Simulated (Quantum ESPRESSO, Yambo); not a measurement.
# Quasiparticle gap of PdS2 (1T monolayer) in Yambo, part 2 of 2

Aim: the G0W0 gap of PdS2 (1T monolayer) on PBE, step by step.

Quantum ESPRESSO 7.5 and Yambo 5.3.0; PBE and many-body steps on it, plane waves. Known limits of the many-body steps: not at the basis limit; no spin polarisation; d states lean on the start; no spin-orbit coupling.

So far. Step 3 (Bands along the symmetry lines): The gap is 1.241 eV, as in the run before at this level. Step 4 (Empty states on the mesh, 6×6×1 mesh, 91 bands): On this mesh the gap is 1.504 eV. The earlier step found 1.241 eV, so this mesh misses an edge.

In doubt: a PseudoDojo file used here is known to give poor structures and forces, which bears on pressures, cells, forces and phonons.

### Step 5. Conversion and set-up

This step: Yambo 5.3.0; conversion and set-up on PBE, plane waves, norm-conserving pseudopotentials.

The states are converted to the many-body program's format and the q mesh is built.

Started as:

```bash
> (cd o/x.save; p2y > p2y.log; mv SAVE ../..); yambo > setup.log
```

The program printed:

```text
 Yambo, version 5.3.0

 [02] CORE Variables Setup
 =========================

  [02.01] Unit cells
  ==================

  Cell kind             :  HCP
  Atoms in the cell     :  Pd  S
  number of Pd atoms    :  1
  number of S  atoms    :  2

  List of atomic masses
  Mass of Pd    :  106.4200
  Mass of S     :  32.06000

  List of atomic coordinates    : [cc]
  Pd1       :   0.00000   0.00000  14.17295  order 1
  S1       : -0.46142E-09   3.8733       16.524      order 2
  S2       :   3.35441   1.93667  11.82142  order 3

  Alat factors          :   6.70882   5.81001  28.34589 [a.u.]
  Direct lattice volume :   1104.88    [a.u.]
  Direct lattice vectors:  A[ 1 ]  A[ 2 ]  A[ 3 ]
   A[ 1 ]:  1.000000  0.000000  0.000000  [iru]
   6.708824  0.000000  0.000000  [cc]
   A[ 2 ]: -0.500000  1.000000  0.000000  [iru]
  -3.354412  5.810012  0.000000  [cc]
   A[ 3 ]:  0.000000  0.000000  1.000000  [iru]
    0.00000   0.00000  28.34589  [cc]

  Recip. lattice volume :  0.224505 [a.u.]
  Recip. lattice vectors:  B[ 1 ]  B[ 2 ]  B[ 3 ]
   B[ 1 ]:  1.000000  0.500000  0.000000  [iku]
   0.936555  0.540720 -0.000000  [cc]
   B[ 2 ]:  0.000000  1.000000  0.000000  [iku]
   0.000000  1.081441  0.000000  [cc]
   B[ 3 ]:  0.000000  0.000000  1.000000  [iku]
   0.000000 -0.000000  0.221661  [cc]

  [02.02] Symmetries
  ==================

  Inversion symmetry    : yes
  Spatial inversion     : yes
  Inversion index       :   7
  K-space Time-reversal : no
  Magnetic symmetries   : no
  Group table correct   : yes
  Symmetries units      :  [cc]

   [S  1]:   1.0000       0.0000       0.0000     -0.20227E-15   1.0000       0.0000       0.0000       0.0000       1.0000
   [S  2]:   1.0000       0.0000       0.0000      0.65050E-10  -1.0000       0.0000       0.0000       0.0000      -1.0000
   [S  3]: -0.500000  0.866025  0.000000 -0.866025 -0.500000  0.000000  0.000000  0.000000  1.000000
[...]
[S 11]:  0.500000  0.866025  0.000000  0.866025 -0.500000  0.000000  0.000000  0.000000  1.000000
   [S 12]:  0.500000 -0.866025  0.000000 -0.866025 -0.500000  0.000000  0.000000  0.000000  1.000000

  [02.03] Reciprocal space
  ========================

  nG shells         :   4434
  nG charge         :   95135
  nG WFs            :  14325
  nC WFs            :  11910
  G-vecs. in first 80 shells:  [ Number ]
     1    3    5    7    9   15   27   29   41
    53   55   67   79   81   93   95  101  113
   125  137  149  151  163  175  181  193  205
[...]
787   811   823   835   837   849   861   885
  ...
  Shell energy in first 80 shells:  [ mHa ]
[...]
4726.86      4736.56      4795.71      4815.10      4977.71      5262.82      5287.38      5291.90      5297.08
    5311.62      5361.08      5399.86      5483.92      5527.54      5655.89      5665.58      5876.66      5876.99
[...]
K/Q-points units:
  rlu = crystal or reduced units; cc = cartesian coordinates; iku = interal k-units

  K [1]          [rlu]:  0.000000  0.000000  0.000000
         WF components:  11843
  K [2]          [rlu]:  0.000000  0.166667  0.000000
         WF components:  11846
  K [3]          [rlu]:  0.000000  0.333333  0.000000
         WF components:  11890
  K [4]          [rlu]:  0.000000 -0.500000  0.000000
         WF components:  11910
  K [5]          [rlu]:  0.166667  0.166667  0.000000
         WF components:  11863
  K [6]          [rlu]:  0.166667  0.333333  0.000000
         WF components:  11880
  K [7]          [rlu]:  0.333333  0.333333  0.000000
         WF components:  11901

  [02.05] Energies & Occupations
  ==============================

  [X] === General ===
  [X] Electronic Temperature                        :  0.000000  0.000000 [eV K]
  [X] Bosonic    Temperature                        :  0.000000  0.000000 [eV K]
  [X] Finite Temperature mode                       : no
  [X] El. density                                   :  0.18323E+24 [cm-3]
  [X] Fermi Level                                   : -1.174310 [eV]

  [X] === Gaps and Widths ===
  [X] Conduction Band Min                           :  1.503931 [eV]
  [X] Valence Band Max                              :  0.000000 [eV]
  [X] Filled Bands                                  :  15
  [X] Empty Bands                                   :   16   91
  [X] Direct Gap                                    :  1.601888 [eV]
  [X] Direct Gap localized at k                     :  2
  [X] Indirect Gap                                  :  1.503931 [eV]
  [X] Indirect Gap between kpts                     :  1  2
  [X] Last valence band width                       :  1.252275 [eV]
  [X] 1st conduction band width                     :  1.047930 [eV]

  E @ K [1]:  [eV]
  -85.00493 -50.72891 -50.72891 -50.64805 -13.44581 -11.64812  -5.08573  -5.08573
[...]
occ @ K [1]
[...]
E @ K [2]:  [eV]
[...]
occ @ K [2]
[...]
E @ K [3]:  [eV]
[...]
occ @ K [3]
[...]
E @ K [4]:  [eV]
[...]
occ @ K [4]
[...]
E @ K [5]:  [eV]
[...]
occ @ K [5]
[...]
E @ K [6]:  [eV]
[...]
occ @ K [6]
[...]
E @ K [7]:  [eV]
[...]
occ @ K [7]
[...]
0.000000  0.000000  0.000000  0.000000  0.000000  0.000000  0.000000  0.000000
   0.000000  0.000000  0.000000  0.000000  0.000000  0.000000  0.000000  0.000000

 [03] Transferred momenta grid and indexing
 ==========================================

 IBZ Q-points                                      :   7
 BZ  Q-points                                      :   36

 K/Q-points units:
 rlu = crystal or reduced units; cc = cartesian coordinates; iku = interal k-units

 Q [1]          [rlu]:  0.000000  0.000000  0.000000
 Q [2]          [rlu]: -0.38927E-16  0.16667       0.0000
 Q [3]          [rlu]: -0.77854E-16  0.33333       0.0000
 Q [4]          [rlu]:  0.11678E-15 -0.50000       0.0000
 Q [5]          [rlu]:  0.166667  0.166667  0.000000
 Q [6]          [rlu]:  0.166667  0.333333  0.000000
 Q [7]          [rlu]:  0.333333  0.333333  0.000000

  [03.01] X indexes
  =================

   [03.01.01] Sigma indexes
   ========================

 [06] Game Over & Game summary
```

### Step 6. Screening and self-energy, 6×6×1 mesh, 91 bands, screening to 108.8 eV

Now the one-shot GW correction: screening in the RPA, then the self-energy of the levels asked for.

This step: G0W0 on PBE, plane waves, norm-conserving pseudopotentials.

File gw1.in:

```
HF_and_locXC
gw0
dyson
ppa
em1d
rim_cut
rim_w
RandQpts= 3000000
RandGvec= 100 RL
CUTGeo= "slab z"
RandGvecW= 9 RL
EXXRLvcs= 74 Ry
VXCRLvcs= 296 Ry
Chimod= "HARTREE"
% BndsRnXp
 1 | 91 |
%
NGsBlkXp= 8 Ry
% LongDrXp
 1 | 1 | 0 |
%
% GbndRnge
 1 | 91 |
%
DysSolver= "n"
ExtendOut
PPAPntXp= 27.21138 eV
% QPkrange
 1 | 7 | 6 | 20 |
%
```

Started as:

```bash
> OMP_NUM_THREADS=1 mpirun -n 4 yambo -F gw1.in -J gw1 -C gw1 > gw1.log
```

The program printed:

```text
 Yambo, version 5.3.0

 [02] CORE Variables Setup
 =========================

  [... cell, symmetries and grids as in the set-up ...]

  [02.05] Energies & Occupations
  ==============================

  [X] === General ===
  [X] Electronic Temperature                        :  0.000000  0.000000 [eV K]
  [X] Bosonic    Temperature                        :  0.000000  0.000000 [eV K]
  [X] Finite Temperature mode                       : no
  [X] El. density                                   :  0.18323E+24 [cm-3]
  [X] Fermi Level                                   : -1.174310 [eV]

  [X] === Gaps and Widths ===
  [X] Conduction Band Min                           :  1.503931 [eV]
  [X] Valence Band Max                              :  0.000000 [eV]
  [X] Filled Bands                                  :  15
  [X] Empty Bands                                   :   16   91
  [X] Direct Gap                                    :  1.601888 [eV]
  [X] Direct Gap localized at k                     :  2
  [X] Indirect Gap                                  :  1.503931 [eV]
  [X] Indirect Gap between kpts                     :  1  2
  [X] Last valence band width                       :  1.252275 [eV]
  [X] 1st conduction band width                     :  1.047930 [eV]

 [03] Transferred momenta grid and indexing
 ==========================================

 IBZ Q-points                                      :   7
 BZ  Q-points                                      :   36

 K/Q-points units:
 rlu = crystal or reduced units; cc = cartesian coordinates; iku = interal k-units

 Q [1]          [rlu]:  0.000000  0.000000  0.000000
 Q [2]          [rlu]: -0.38927E-16  0.16667       0.0000
 Q [3]          [rlu]: -0.77854E-16  0.33333       0.0000
 Q [4]          [rlu]:  0.11678E-15 -0.50000       0.0000
 Q [5]          [rlu]:  0.166667  0.166667  0.000000
 Q [6]          [rlu]:  0.166667  0.333333  0.000000
 Q [7]          [rlu]:  0.333333  0.333333  0.000000

 [04] Coloumb potential Random Integration (RIM)
 ===============================================

 Performing RIM of v_slab

  [04.01] RIM initialization
  ==========================

  * Diagonal components only detected *

  8 x (sBL volume)        :  0.049890 [a.u.]
  sBZ random points       :  3000000
  Points outside the sBZ  :  24000829
  RL volume               :  0.224505 [a.u.]
  Integrated volume       :  0.224497 [a.u.]

  [04.02] RIM integrals
  =====================

  Gamma point sphere radius             :  0.042321 [a.u.]
  Points outside the sphere             :  2398884
  [Int_sBZ(q=0) 1/q^2]*(Vol_sBZ)^(-1/3) =:  7.540131
                                 should be <:  7.795600

  Summary of Coulomb integrals for non-metallic bands |Q|[au] RIM/Bare

  Q [1] 0.100000E-4 0.967229 * Q [2] 0.180240 1.021878
  Q [5] 0.312185 1.031273 * Q [3] 0.360480 1.027304
  Q [6] 0.476871 1.018638 * Q [4] 0.540720 1.015160
  Q [7] 0.624370 1.011481
  Non-periodic chartesian directions : none
  Optical renormalization            :  28.34589 [au]
  Polarizability dimension           : length

 [05] Coloumb potential CutOffslab
 =================================

 Cut directionsZ
 Slab Cutoff:Z
 Symmetry test passed : yes

 [06] Dipoles
 ============

  [06.01] Setup: observables and procedures
  =========================================

  [WARNING] [x,Vnl] slows the Dipoles computation. To neglect it rename the ns.kb_pp file

 [07] Dynamic Dielectric Matrix (PPA)
 ====================================

 [WR./gw1//ndb.pp]---------------------------------------------------------------
  Brillouin Zone Q/K grids (IBZ/BZ)                :    7   36    7   36
  RL vectors                                       :  14339 [WF]
  Coulomb cutoff potential                         : slab z
  Electronic Temperature                           :  0.000000 [K]
  Bosonic    Temperature                           :  0.000000 [K]
  PPA    diel. fun.  energies                      : Perdew, Burke & Ernzerhof(X)+Perdew, Burke & Ernzerhof(C)
  wavefunctions                                    : Perdew, Burke & Ernzerhof(X)+Perdew, Burke & Ernzerhof(C)
  Global Gauge                                     : length
  X matrix size                                    :   391
  X band range                                     :    1   91
  X e/h energy range                               : -1.000000 -1.000000 [eV]
  X Time ordering                                  : R
  X Hxc Kernel                                     : HARTREE
  X Drude frequency                                :  0.000000  0.000000
  X poles                                          :  100.0000 [o/o]
  RL vectors in the sum                            :  14339
  [r,Vnl] included                                 : yes
  Field direction                                  :  0.707107E-5  0.707107E-5   0.00000
  BZ energy Double Grid                            : no
  BZ energy DbGd points                            : 0
  BZ Q point size factor                           : -1.000000
  X Optical Averaged directions                    : none

 [08] Local Exchange-Correlation + Non-Local Fock
 ================================================

 [VXC] Plane waves :   95135
 [EXS] Plane waves :  11867

 QP @ state[ 1 ] K range:   1   7
 QP @ state[ 1 ] b range:   6  20

 [xc] Functional : Perdew, Burke & Ernzerhof(X)+Perdew, Burke & Ernzerhof(C)
 [xc] LIBXC used to calculate xc functional
  PP Number of Atomic Species                      :  2
  NLCC RL compoments                               :   95135
  PP Number of Atomic Species                      :  2
  NLCC RL compoments                               :   95135

 [xc] E_xc :  -17.07142 [Ha]
      E_xc :  -34.14283 [Ry]

  Local XC kind (lXC) : Perdew, Burke & Ernzerhof(X)+Perdew, Burke & Ernzerhof(C)
  Non-Local XC kind (nlXC) : Hartree-Fock

  Corrections @ K [1] :  [eV]
 <6|nlXC|6> = -21.11663 -0.43995E-17 <6|lXC|6> = -13.76835 -0.37763E-15
 <7|nlXC|7> = -23.86002  0.81058E-17 <7|lXC|7> = -19.07298  0.18882E-15
 <8|nlXC|8> = -23.86001  0.13676E-17 <8|lXC|8> = -19.07298  0.37763E-15
 <9|nlXC|9> = -21.73622 -0.52444E-17 <9|lXC|9> = -16.05477 -0.75527E-15
 <10|nlXC|10> = -28.26381 -0.21084E-16 <10|lXC|10> = -22.46087 -0.37763E-15
 <11|nlXC|11> = -28.26379  0.83226E-17 <11|lXC|11> = -22.46086  0.75527E-15
 <12|nlXC|12> = -23.14160  0.54235E-18 <12|lXC|12> = -18.73997  0.000000
 <13|nlXC|13> = -14.46847  0.76368E-17 <13|lXC|13> = -12.14393 -0.37763E-15
 <14|nlXC|14> = -15.62328 -0.70980E-17 <14|lXC|14> = -13.73772  0.37763E-15
 <15|nlXC|15> = -15.62328  0.22568E-17 <15|lXC|15> = -13.73772 -0.18882E-15
[...]
Corrections @ K [2] :  [eV]
[...]
Corrections @ K [3] :  [eV]
[...]
Corrections @ K [4] :  [eV]
[...]
Corrections @ K [5] :  [eV]
[...]
Corrections @ K [6] :  [eV]
[...]
Corrections @ K [7] :  [eV]
[...]
<16|nlXC|16> = -13.68944  0.15956E-17 <16|lXC|16> = -16.93046 -0.53105E-16
 <17|nlXC|17> = -13.68945 -0.12076E-17 <17|lXC|17> = -16.93045 -0.11801E-16
 <18|nlXC|18> = -5.828254  0.69751E-18 <18|lXC|18> = -10.93129 -0.70806E-16
 <19|nlXC|19> = -3.805426 -0.53262E-18 <19|lXC|19> = -8.273864  0.000000
 <20|nlXC|20> = -3.805424 -0.99719E-18 <20|lXC|20> = -8.273861  0.23602E-15

  [08.01] Hartree-Fock occupations report
  =======================================

  [Hartree-Fock] === General ===
  [Hartree-Fock] Electronic Temperature             :  0.000000  0.000000 [eV K]
  [Hartree-Fock] Bosonic    Temperature             :  0.000000  0.000000 [eV K]
  [Hartree-Fock] Finite Temperature mode            : no
  [Hartree-Fock] El. density                        :  0.18323E+24 [cm-3]
  [Hartree-Fock] Fermi Level                        : -1.174310 [eV]

  [Hartree-Fock] === Gaps and Widths ===
  [Hartree-Fock] Conduction Band Min                :  4.280000 [eV]
  [Hartree-Fock] Valence Band Max                   : -1.885561 [eV]
  [Hartree-Fock] Filled Bands                       :  15
  [Hartree-Fock] Empty Bands                        :   16   91
  [Hartree-Fock] Direct Gap                         :  6.701381 [eV]
  [Hartree-Fock] Direct Gap localized at k          :  2
  [Hartree-Fock] Indirect Gap                       :  6.165561 [eV]
  [Hartree-Fock] Indirect Gap between kpts          :  1  2
  [Hartree-Fock] Last valence band width            :  3.395245 [eV]
  [Hartree-Fock] 1st conduction band width          :  1.522338 [eV]

 [09] Dyson equation: Newton solver
 ==================================

  [09.01] RIM-W interpolation
  ===========================

  [WARNING] RIM-W works only for 2D semiconductors with slab cutoff
  Found compatible q grid: 2D
  q_min[ 1 ]:  0.16667      0.35488E-11   0.0000     [rlu]
   0.166667  0.083333  0.000000 [iku]
  q_min[ 2 ]:  0.38927E-16  0.16667       0.0000     [rlu]
   0.38927E-16  0.16667       0.0000     [iku]
  G-vectors :   9
  G-vectors loaded:   63
  Number of interpolated frequencies:  2

  Evaluating coefficients q = 0
  Evaluating coefficients q = 0

  [09.02] RIM-W integrals
  =======================

  8 x (sBL volume)        :  0.049890 [a.u.]
  sBZ random points       :  3000000
  Points outside the sBZ  :  24000829
  RL volume               :  0.224505 [a.u.]
  Integrated volume       :  0.224497 [a.u.]

  [09.03] RIM integrals
  =====================

  Comparison between head Wc = W - v averages: < Wc > [au] RIM-W/RIM

   < -Wc [Q = 1] > 0.401494E-1 0.617770E-4 * < -Wc [Q = 2] > 0.005647 0.005456
   < -Wc [Q = 3] > 0.100421E-2 0.983228E-3 * < -Wc [Q = 4] > 0.334577E-3 0.331033E-3
   < -Wc [Q = 5] > 0.001475 0.001439 * < -Wc [Q = 6] > 0.472730E-3 0.466948E-3
   < -Wc [Q = 7] > 0.216612E-3 0.214181E-3

  Comparison between head Wc = W - v averages: < Wc > [au] RIM-W/RIM

   < -Wc [G = 1,G`=0] > 0.401494E-1 0.617770E-4 * < -Wc [G = 2,G`=0] >-0.002362 0.000000
   < -Wc [G = 3,G`=0] >-0.002361 0.000000 * < -Wc [G = 4,G`=0] > 0.447124E-4  0.00000
   < -Wc [G = 5,G`=0] > 0.446718E-4  0.00000 * < -Wc [G = 6,G`=0] > 0.132180E-3  0.00000
   < -Wc [G = 7,G`=0] > 0.132215E-3  0.00000 * < -Wc [G = 8,G`=0] >-0.338135E-4  0.00000
   < -Wc [G = 9,G`=0] >-0.338137E-4  0.00000

 [10] G0W0 (W PPA)
 =================

 [  GW  ] Bands range     :    1   91
 [GW/PPA] G damping       :  0.100000 [eV]

 QP @ state[ 1 ] K range:   1   7
 QP @ state[ 1 ] b range:   6  20

  Sc/G bands                                       :    1   91
  Sc/G damping                                     :  0.100000 ev
  Sc bands terminator                              : no
  Sx RL components                                 :  11867

  QP @ state[ 1 ] K range                          :   1   7
  QP @ state[ 1 ] b range                          :   6  20
  GF energies kind                                 : Perdew, Burke & Ernzerhof(X)+Perdew, Burke & Ernzerhof(C)
  GF WF`s kind                                     : Perdew, Burke & Ernzerhof(X)+Perdew, Burke & Ernzerhof(C)
  Xs energies kind                                 : Perdew, Burke & Ernzerhof(X)+Perdew, Burke & Ernzerhof(C)
  Xs WF`s kind                                     : Perdew, Burke & Ernzerhof(X)+Perdew, Burke & Ernzerhof(C)

 [14] Game Over & Game summary
```

This step gave:

```yaml
g0w0_gap_on_the_mesh: 2.605 eV
starting_gap_on_the_mesh: 1.504 eV
k_of_the_valence_top: 0, 0, 0
k_of_the_conduction_bottom: 0, 0.1667, 0
least_direct_g0w0_gap_on_the_computed_points: 2.649 eV
z_at_the_valence_top: 0.7125
z_at_the_conduction_bottom: 0.7160
```

The gap on the mesh goes from 1.50 eV to 2.60 eV, a correction of +1.10 eV. The start differs from the 1.24 eV found before because the two sample other k points.

Limits: finite bands, cutoff and mesh; no spin polarisation; d states lean on the start; no spin-orbit coupling. v1 is the top filled band, c1 the lowest empty one. The levels before and after the correction (eV, zero at the valence-band top of each column):

|  | conduction bottom | valence top |
| --- | --- | --- |
| Kohn-Sham | 1.50 | 0.00 |
| G0W0 | 2.60 | 0.00 |

|  | level | energy (eV) |
| --- | --- | --- |
| Kohn-Sham | Γ v3 | -0.528 |
| Kohn-Sham | Γ v2-v1 | 0.000 |
| Kohn-Sham | Γ c1-c2 | 2.552 |
| Kohn-Sham | Γ c3 | 5.573 |
| Kohn-Sham | (0 0.167 0) v3 | -0.282 |
| Kohn-Sham | (0 0.167 0) v2 | -0.141 |
| Kohn-Sham | (0 0.167 0) v1 | -0.098 |
| Kohn-Sham | (0 0.167 0) c1 | 1.504 |
| Kohn-Sham | (0 0.167 0) c2 | 2.307 |
| Kohn-Sham | (0 0.167 0) c3 | 6.114 |
| G0W0 | Γ v3 | -0.665 |
| G0W0 | Γ v2-v1 | 0.000 |
| G0W0 | Γ c1-c2 | 3.723 |
| G0W0 | Γ c3 | 5.779 |
| G0W0 | (0 0.167 0) v3 | -0.172 |
| G0W0 | (0 0.167 0) v2 | -0.207 |
| G0W0 | (0 0.167 0) v1 | -0.045 |
| G0W0 | (0 0.167 0) c1 | 2.605 |
| G0W0 | (0 0.167 0) c2 | 3.459 |
| G0W0 | (0 0.167 0) c3 | 6.252 |

### Step 7. Where the time went

Times are wall times on the hardware named with each run, good to a factor of about two.

| step | time | memory (GiB) |
| --- | --- | --- |
| ground state | 20 s | 0.52 |
| bands along the symmetry lines | 9.9 s | 0.39 |
| empty states on the mesh | 19 s | 0.67 |

### Step 8. What came out

- PBE gap: 1.24 eV, indirect
- G0W0 gap on the mesh: 2.60 eV
- G0W0 gap over the zone (rigid shift): 2.34 eV
- GW settings: 6×6×1 mesh, 91 bands, screening to 108.8 eV, Godby-Needs plasmon pole
- known limits: not at the basis limit; no spin polarisation; d states lean on the start; no spin-orbit coupling

In words: G0W0 moves the gap on the mesh from 1.50 eV to 2.60 eV (+1.10 eV), with Z of 0.71 and 0.72 at the edges. The mesh misses the band edges by 0.26 eV in all; a rigid shift gives 2.34 eV for the zone. The dearest step here is «screening and self-energy». Bands and cutoff are finite, so the gap is not at the basis limit. The miss can reach some tenths of an eV and take either sign; the mesh is an error of its own. A denser mesh or path gives a starting gap of 1.24 eV: the GW mesh misses a band edge, so its gaps are not the fundamental one. The runs have no spin polarisation. For a closed low-spin shell that is the natural state; where a d or f shell is open it is a constraint, and the gap is then not the crystal's own. With d states at the gap, one-shot GW leans hard on its start. The many-body steps are scalar-relativistic: spin-orbit coupling is not in them.

[Paths, hosts, dates, memory and timing lines, banners, echoed tables and standing remarks are left out of the program output.]

[Logs are printed without paths, hosts, clocks, repeated set-up lines and the standing remarks that a program may print on its own settings, such as how far it seeks lower states.]

[Runs of the session that timed out or met a known fault of the program may be left out.]

[Hosts, paths, dates, database ids (printed as entryN), source tags and the programs' standing remarks are cut or masked in the printed files.]
